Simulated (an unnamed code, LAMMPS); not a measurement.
# Glassy 68SiO2-14MgO-11ZnO-7BaO (mol %) (75 atoms): support functions against a reference, part 2 of 2

Aim: test how closely localised support functions follow the reference on glassy 68SiO2-14MgO-11ZnO-7BaO (mol %) (75 atoms), and at what cost. A setting counts as converged where the r.m.s. difference of forces stays under 1 % of the r.m.s. force.

unnamed code; Kohn-Sham DFT, PBE, PAW (set soft_2), plane waves.

The cell: 19 Si, 4 Mg, 3 Zn, 2 Ba and 47 O. The quench rate of 25 K/ps is many orders above laboratory rates. The starting topology of bonds comes from the classical model. Only the Γ point is sampled, in a cell whose shortest periodic width is 10 Å. Spin–orbit coupling is left out.

So far. Step 5 (Support functions medium): Forces differ from the reference by 0.94 meV/Å r.m.s., 0.089 % of their size, well within a tolerance of 1 %; the energy by -4.9 meV/atom. It took 5.7 min and 16 cycles; the reference's time can't be set against it, since the two runs asked for unlike analyses. Step 7 (Support functions medium, radius 3.47 Å): Forces differ from the reference by 0.95 meV/Å r.m.s., 0.090 % of their size, well within a tolerance of 1 %; the energy by -4.9 meV/atom.

## 9. The reference in detail (continued)

ELF in the bc plane at fractional x = 0.202, with atoms of Si and Mg and Ba and O within 0.2 Å of it. It is the smooth field of the valence electrons, not physical close to the nuclei.

Ten even steps from '0' (0.01) to '9' (0.87), each cell a mean:
```
013798510000221143413774100
049989961003664023227998510
289513983026776200159999620
289402993025665200158998510
179968982002343100014665200
037999830000011000000110000
001333101232100012100000110
000011002665200012210136763
301466313786300001111379997
513788632676200000111697589
524788741233100013332598689
312566422333100168873268886
332122137887400389985124432
886200168779710389986100015
889610278569720268984100058
669830279999500123432331159
889830146664113521137885248
887410001210258973169778526
332100014341498896269559711
121000024241597587248989611
553100003430499996126886213
653100000000258852001221146
652000012210012112100000135
320122001100000144410220013
```
Columns run along b (9.7 Å), rows up along c (9.7 Å). Atoms in or near the plane, at fractional coordinates: Si at (0.66, 0.30), Si at (0.96, 0.19), Mg at (0.34, 0.19), Ba at (0.16, 0.86), O at (0.03, 0.34), O at (0.81, 0.22), O at (0.55, 0.18), O at (0.36, 0.39), O at (0.89, 0.58).

Forces differ by site in this geometry: O atoms with 3 neighbours bear 2.1 eV/Å on average, against 1.4 eV/Å for those with 2. Mean Löwdin charges: Ba +1.84, Mg +1.62, O -0.89, Si +1.72, Zn +1.50 e (they miss 1.2 % of the electrons, so they add up to more than the cell's charge).

## 10. Structure statistics

These statistics describe the geometry on which the runs were made.

Density 3.37 g/cm³, 12.17 Å³ an atom.

g(r), total and by pair (bins of 0.2 Å):

```csv
r (Å),total,O-O,O-Si,O-Mg,O-Zn,O-Ba,Si-Si
1.50,1.73,0.00,5.45,0.00,0.00,0.00,0.00
1.70,2.06,0.00,6.49,0.00,0.00,0.00,0.00
1.90,0.20,0.00,0.00,0.99,2.67,0.00,0.00
2.10,0.65,0.00,0.00,5.98,4.88,0.00,0.00
2.30,0.05,0.00,0.00,0.36,0.46,0.00,0.00
2.50,1.05,2.56,0.00,0.30,0.39,0.00,0.00
2.70,1.22,2.85,0.00,0.25,0.00,2.08,0.00
2.90,0.83,1.14,0.19,0.71,0.00,2.70,1.65
3.10,1.29,1.31,0.79,0.20,1.10,1.99,4.12
3.30,0.95,1.00,0.74,1.05,0.23,0.00,0.38
3.50,1.07,0.80,1.35,1.11,0.85,2.52,0.16
3.70,1.04,0.58,1.39,1.70,1.85,0.81,0.45
3.90,1.10,0.60,1.81,0.76,1.02,0.49,1.44
4.10,1.11,0.51,1.78,1.14,1.36,0.91,1.65
4.30,1.06,0.66,1.53,0.72,0.99,0.84,1.31
4.50,0.97,0.99,0.72,2.09,2.04,0.39,0.80
4.70,0.98,1.30,0.50,1.49,0.94,0.70,0.92
```

Bonds by pair of elements; cutoffs follow the first minimum of g(r), held within bounds set by covalent radii, and pairs that aren't listed don't count as bonded:

```
pair A-B  cutoff (Å)  bonds  mean length (Å)  spread (Å)  shortest (Å)  B about A  A about B
    O-Si        2.08     76             1.61        0.04          1.53       1.62          4
    O-Mg        2.43     16             2.05       0.081          1.99       0.34          4
    O-Zn        2.27     12             2.03       0.049          1.94      0.255          4
    O-Ba        3.33     15             2.94       0.161          2.68      0.319        7.5
```

How many atoms have how many bonded neighbours:

| element | mean | 2 | 3 | 4 | 5 | 7 | 8 |
| --- | --- | --- | --- | --- | --- | --- | --- |
| Ba | 7.5 | 0 | 0 | 0 | 0 | 1 | 1 |
| Mg | 4 | 0 | 0 | 4 | 0 | 0 | 0 |
| O | 2.53 | 25 | 19 | 3 | 0 | 0 | 0 |
| Si | 4 | 0 | 0 | 19 | 0 | 0 | 0 |
| Zn | 4 | 0 | 1 | 1 | 1 | 0 | 0 |

Oxygen atoms by the number of network formers (Si, P, Ge, B, Al, As, Ga) bound to them:

```csv
network formers bound to O,O atoms,per cent
0,0,0
1,18,38.3
2,29,61.7
```

Network units: each former by its oxygen neighbours and how many of them bridge to another former:

| former | O neighbours | bridging O | atoms |
| --- | --- | --- | --- |
| Si | 4 | 1 | 1 |
| Si | 4 | 2 | 1 |
| Si | 4 | 3 | 13 |
| Si | 4 | 4 | 4 |

Rings of the network by King's shortest-path rule, up to 12 atoms, one path for each pair of neighbours; H, halogens, alkali and alkaline-earth atoms are left out, and the last column divides by all other atoms, bonded or not:

| ring size (atoms) | rings | per network atom |
| --- | --- | --- |
| 4 | 1 | 0.014 |
| 8 | 7 | 0.101 |
| 10 | 9 | 0.13 |
| 12 | 6 | 0.087 |

With the cutoffs above, 50 % of Ba atoms have 7 and as many 8, all Mg atoms have 4, 53 % of O atoms have 2 and all Si atoms have 4 bonded neighbours. Counting bonds to Si alone, not to Zn, 62 % of the oxygens join two of these atoms and 38 % one. The commonest Si unit has 4 oxygens, 3 of them shared with other formers (13 of 19 atoms). Rings of 10 atoms are the most common (39 % of those counted); sizes run from 4 to 12, where the search stops.

Local excerpt of 8 atoms (numbers count through the whole input) about O38, which has 4 bonded neighbours where the commonest count for O is 2; x, y, z are measured from there.

```csv
atom,x,y,z,distance (Å),bonds,Löwdin charge (e),Fx,Fy,Fz (eV/Å)
O38,0.00,0.00,0.00,0.00,4,-1.05,0.27,1.19,-0.27
Si18,0.29,-1.47,0.69,1.65,4,1.62,-1.27,-0.38,-0.30
Zn24,-0.75,1.47,-1.12,2.00,4,1.51,0.27,0.34,0.25
Mg21,1.37,1.40,0.86,2.14,4,1.62,0.27,0.09,-0.41
O65,1.82,-1.86,0.39,2.63,3,-1.00,1.52,-0.56,-0.43
O68,-0.46,-1.54,2.07,2.63,3,-1.03,-0.97,0.27,2.49
O34,-0.54,-2.65,-0.16,2.71,3,-0.84,0.84,-0.54,-1.04
O48,2.89,0.81,-0.30,3.01,3,-1.03,-0.65,-0.49,2.60
```

The column of bonds counts only the pairs O-Si within 2.08 Å, O-Mg within 2.43 Å, O-Zn within 2.27 Å, O-Ba within 3.33 Å; other neighbours, such as metal atoms beside each other in a compound, aren't counted, and periodic images can show an atom twice.

## 11. Summary of results

| Property | Result |
| --- | --- |
| free energy per atom | -911.6684 eV/atom |
| pressure | 7.905 GPa |
| r.m.s. force component | 1.056 eV/Å |
| gap (highest filled to lowest empty level) | 3.436 eV |
| wall time of the 4 DFT runs | 17 min |

What this shows: Against plane waves at 420 eV, the forces differ by 0.94 meV/Å (0.089 %) with support functions medium. At 75 atoms the fastest of the runs at a preset level, support functions low, takes roughly 9.0 times the time of plane waves (whose run also made extra analyses, so the like-for-like ratio is larger), in 14 SCF cycles against 9. Differences between support functions and plane waves include what basis error the plane-wave run still has. The force difference hardly changes among these support-function runs, which points to the basis of the plane-wave reference as its main source.

The highest filled and lowest empty levels differ by 3.44 eV (at Γ alone); a semilocal functional tends to put such gaps too low. In a disordered cell it changes from sample to sample, and tail or defect levels can set it. Forces differ by site in this geometry: O atoms with 3 neighbours bear 2.1 eV/Å on average, against 1.4 eV/Å for those with 2. With the cutoffs above, 50 % of Ba atoms have 7 and as many 8, all Mg atoms have 4, 53 % of O atoms have 2 and all Si atoms have 4 bonded neighbours.

Caveats: The geometry was minimised with a classical potential after classical dynamics and isn't relaxed at this level: its force components are 1.1 eV/Å r.m.s. The pressure of 7.9 GPa belongs to a cell and atoms that aren't relaxed at this level.

Measured cost of this study's runs, whether or not they are used above (Ba2Mg4Zn3Si19O47, 75 atoms), on shared hosts:

| program | run | level | k-mesh | cutoff | hardware | runs | wall time |
| --- | --- | --- | --- | --- | --- | --- | --- |
| unnamed code | SCF and DOS | PBE | 1×1×1 | 420 eV | 4 threads of AMD EPYC 7R43 (Zen 3) | 1 | 34 s |
| unnamed code | SCF | PBE, low-accuracy support functions | 1×1×1 | 420 eV | 4 threads of AMD EPYC 7R43 (Zen 3) | 1 | 5.1 min |
| unnamed code | SCF | PBE, medium-accuracy support functions | 1×1×1 | 464 eV | 4 threads of AMD EPYC 7R43 (Zen 3) | 2 | 5.2 to 5.7 min each |

[Logs are printed without paths, hosts, clocks, repeated set-up lines and the standing remarks that a program may print on its own settings, such as how far it seeks lower states.]

[Hosts, paths, dates, database ids (printed as entryN), source tags and the programs' standing remarks are cut or masked in the printed files.]
